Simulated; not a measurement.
# Converging the field response of a BaCeO3 (001), BaO faces film, part 3 of 3

Which settings does the induced dipole of a BaCeO3 (001), BaO faces film need, and which can be cut?

Plane-wave DFT, PBE, built-in PAW (the session's first sound run).

So far, equivalent conductor thickness p/(ε₀AE) (Å): step 2 (run, setting first choice) 10.3; step 15 (single point, box 26.9 Å (run 7)) 10.4; step 16 (single point, box 26.9 Å (run 8)) 10.3; step 17 (single point, box 26.9 Å (run 9)) 10.3; step 18 (single point, box 26.9 Å (run 10)) 10.3.

## Step 19: Single point, box 26.9 Å (run 11)

This step: plane-wave DFT, LDA, built-in PAW.

Contents of input.yaml:

```yaml
crystal:
  lattice:
    - [4.44, 0.0, 0.0]
    - [0.0, 4.44, 0.0]
    - [0.0, 0.0, 26.88]
  atoms:
    - { symbol: Ba, position: [0.0, 0.0, 0.3348214286] }
    - { symbol: O, position: [0.5, 0.5, 0.3348214286] }
    - { symbol: Ce, position: [0.5, 0.5, 0.4174107143] }
    - { symbol: O, position: [0.0, 0.5, 0.4174107143] }
    - { symbol: O, position: [0.5, 0.0, 0.4174107143] }
    - { symbol: Ba, position: [0.0, 0.0, 0.5] }
    - { symbol: O, position: [0.5, 0.5, 0.5] }
    - { symbol: Ce, position: [0.5, 0.5, 0.5825892857] }
    - { symbol: O, position: [0.0, 0.5, 0.5825892857] }
    - { symbol: O, position: [0.5, 0.0, 0.5825892857] }
    - { symbol: Ba, position: [0.0, 0.0, 0.6651785714] }
    - { symbol: O, position: [0.5, 0.5, 0.6651785714] }
kpoints:
  mp_grid: { grid: [6, 6, 1] }
hamiltonian:
  xc: lda
scf:
  occupations: { method: fixed }
  convergence: { dr2_threshold: 1.0e-10 }
efield:
  axis: 3
  dipole_correction: true
  ramp_position: 0.97
  ramp_width: 0.06
  amplitude: 0.1
output:
  write_potential: true
  write_density: true
  volumetric_format: npy
```

Launch:

```bash
> dft run input.yaml --threads 4 --pin off --max-ram 6144MiB --backend cpu --events-out ev --progress --plain --runs-dir out
```

Numbers of over 12 decimals in the logs are rounded to 6 here.

What it wrote:

```text
[...]
Crystal: 12 atoms, lattice volume = 529.902 Å³
Basis set: ecut = 420 eV, 10433 PW (Γ)
Bands: 60, of which v1, the nominal top of the filled ones, is band 48 counted from 1 (47 counted from 0)
Symmetry: 8 space group operations
k-points: 10 of 36
[...]
k-point 0: bands = [... 44 lower, 1.5762, 1.6580, 1.6871, 1.6871, 3.5100, 3.9273, 4.0633, 4.1541, ... 8 higher]
  k-point 1: bands = [... 44 lower, 1.1403, 1.5470, 1.6277, 1.6501, 3.7136, 4.0668, 4.1303, 4.1515, ... 8 higher]
  k-point 2: bands = [... 44 lower, 1.1389, 1.5037, 1.5770, 1.5949, 4.0635, 4.1493, 4.2007, 4.2496, ... 8 higher]
  k-point 9: bands = [... 44 lower, 1.2224, 1.2763, 1.2763, 1.5851, 4.0584, 4.1491, 4.1515, 4.1659, ... 8 higher]
[key lines of the parts left out:]
SCF converged after 21 iterations
Free energy (F): -34037.312771 eV
Fermi energy:    1.687099 eV
Dipole field:    D = 0.037975 V/Å  (p = 0.111208 e·Å, saw-weighted, corrected)
```

It took 18 s on 4 threads of Arm Neoverse V2, shared host; peak memory 1.1 GiB.

The dipole corresponds to a conductor 10.208 Å thick, -0.81 % from the first choice, at 1.0 times its CPU time.

## Step 20: Single point, box 26.9 Å (run 12)

This step: plane-wave DFT, PBE, norm-conserving.

input.yaml, as its differences from that of step 19:

```diff
@@ -21,3 +21,4 @@
 hamiltonian:
-  xc: lda
+  xc: pbe
+  pseudopotentials: { kind: nc }
 scf:
```

What it wrote:

```text
Error: no pseudopotential record for Ce at <dir> Nothing was run.
  By this build's list the table `kind: nc`, `accuracy: standard` of `hamiltonian.pseudopotentials` has no Ce in this build's library.
Fix: take Ce from another table that serves this run, or name a record of your own for Ce alone.
  `kind`, and `accuracy` or `source` (`level` with this project's own files alone, `core` of norm-conserving files with no table named), under `hamiltonian.pseudopotentials` apply to every element of the deck. For PBE this build's library has files of Ce, which may not all serve this run, under
    kind: nc       accuracy: lanthanide_3plus (`lanthanide_3plus` for 3+ ions alone)
    kind: paw      source: dft or jth, or accuracy: standard or stringent (the limits of `source: dft`: that key's Limitations)
  To change Ce alone, name a record of the deck's `kind` under `hamiltonian.pseudopotentials.paw`, as `Ce: <path>` (`python -m dft.pseudopotential add <file.upf> <file.paw>` makes one from a UPF file).
  `python` is the interpreter of the environment that holds the engine's wheel, or a checkout's `.venv/bin/python`.
```

Run time: 0.03 s. Hardware: 4 threads; peak memory 0.063 GiB.

The program refused the input before any cycle.

The program's message: “Error: no pseudopotential record for Ce at <dir> Nothing was run.”

## Step 21: Run, box 26.9 Å (run 4)

This step: plane-wave DFT, PBE, JTH PAW.

input.yaml, as its differences from that of step 20:

```diff
@@ -22,3 +22,3 @@
   xc: pbe
-  pseudopotentials: { kind: nc }
+  pseudopotentials: { kind: paw, source: jth }
 scf:
```

What it wrote:

```text
[...]
k-point 0: bands = [... 44 lower, 1.9326, 2.0014, 2.0402, 2.0402, 3.6582, 4.1051, 4.3939, 4.4847, ... 8 higher]
  k-point 1: bands = [... 44 lower, 1.4964, 1.9057, 1.9733, 2.0057, 3.8558, 4.3001, 4.3967, 4.4814, ... 8 higher]
  k-point 2: bands = [... 44 lower, 1.4876, 1.8661, 1.9270, 1.9551, 4.3779, 4.3926, 4.4778, 4.5957, ... 8 higher]
  k-point 9: bands = [... 44 lower, 1.5641, 1.6298, 1.6298, 1.9440, 4.3892, 4.4784, 4.4973, 4.5115, ... 8 higher]
[key lines of the parts left out:]
SCF converged after 21 iterations
Free energy (F): -34908.433631 eV
Fermi energy:    2.040152 eV
Dipole field:    D = 0.038467 V/Å  (p = 0.112647 e·Å, saw-weighted, corrected)
```

It took 1.9 min on 4 threads; peak memory 3.6 GiB.

The dipole corresponds to a conductor 10.340 Å thick, +0.47 % from the first choice, at 6.8 times its CPU time.

## Step 22: Side by side

Times are for 4 threads of Arm Neoverse V2, shared host. Results by setting:

| no. | setting | equivalent conductor thickness p/(ε₀AE) (Å) | time | memory (GiB) |
| --- | --- | --- | --- | --- |
| 1 | first choice | 10.29 | 18 s | 1.1 |
| 2 | cutoff 250 eV | 10.34 | 7.1 s | 0.68 |
| 3 | cutoff 330 eV | 10.30 | 18 s | 0.84 |
| 4 | cutoff 600 eV | 10.29 | 30 s | 1.7 |
| 5 | mesh 1x1 | 12.24 | 2.2 s | 0.48 |
| 6 | mesh 2x2 | 10.39 | 3.6 s | 0.84 |
| 7 | mesh 3x3 | 10.29 | 5.7 s | 0.75 |
| 8 | mesh 12x12 | 10.29 | 53 s | 1.5 |
| 9 | vacuum 10 Å | 10.19 | 12 s | 0.86 |
| 10 | vacuum 14 Å | 10.28 | 15 s | 0.99 |
| 11 | vacuum 26 Å | 10.29 | 24 s | 1.4 |
| 12 | field 0.005 V/Å | 10.28 | 18 s | 1.1 |
| 13 | field 0.03 V/Å | 10.29 | 18 s | 1.1 |
| 14 | field 0.3 V/Å | 10.36 | 18 s | 1.1 |
| 15 | SCF threshold 1e-04 eV | 10.28 | 16 s | 1.1 |
| 16 | SCF threshold 1e-06 eV | 10.29 | 18 s | 1.1 |
| 17 | SCF threshold 1e-08 eV | 10.29 | 17 s | 1.1 |
| 18 | LDA, built-in PAW (420 eV) | 10.21 | 18 s | 1.1 |
| 19 | PBE, JTH PAW (1380 eV) | 10.34 | 1.9 min | 3.6 |

## Step 23: Results

| Item | Value |
| --- | --- |
| equivalent conductor thickness, first choice | 10.29 Å |
| equivalent conductor thickness, cutoff 600 eV | 10.29 Å |
| equivalent conductor thickness, mesh 1x1 | 12.24 Å |
| equivalent conductor thickness, vacuum 26 Å | 10.29 Å |
| equivalent conductor thickness, LDA, built-in PAW (420 eV) | 10.21 Å |

What this shows: The first choice gives 10.29 Å. Numerical settings off by more than 1 % against it: mesh 1x1 (+18.9 %). The cheapest single change that stays within 0.5 % is mesh 3x3, at 33 % of the CPU time. Functionals and files move it by -0.8 % (LDA, built-in PAW (420 eV)) and +0.5 % (PBE, JTH PAW (1380 eV)). The film is symmetric and its atoms are held, so the dipole is the electronic response to the field alone. Times of a few seconds on a shared host rank the settings only roughly. In 1 run of the series (vacuum 10 Å) the program warns that electrons reach the sawtooth's ramp, which makes dipole and work function less sure.

[Logs are printed without paths, hosts, clocks, repeated set-up lines and the standing remarks that a program may print on its own settings, such as how far it seeks lower states.]

[Hosts, paths, dates, database ids (printed as entryN), source tags and the programs' standing remarks are cut or masked in the printed files.]

[Maps of the electrostatic potential energy from the program leave out the sawtooth potential of an applied field or a dipole correction, so their vacuum need not be flat; planar profiles and work functions include it.]
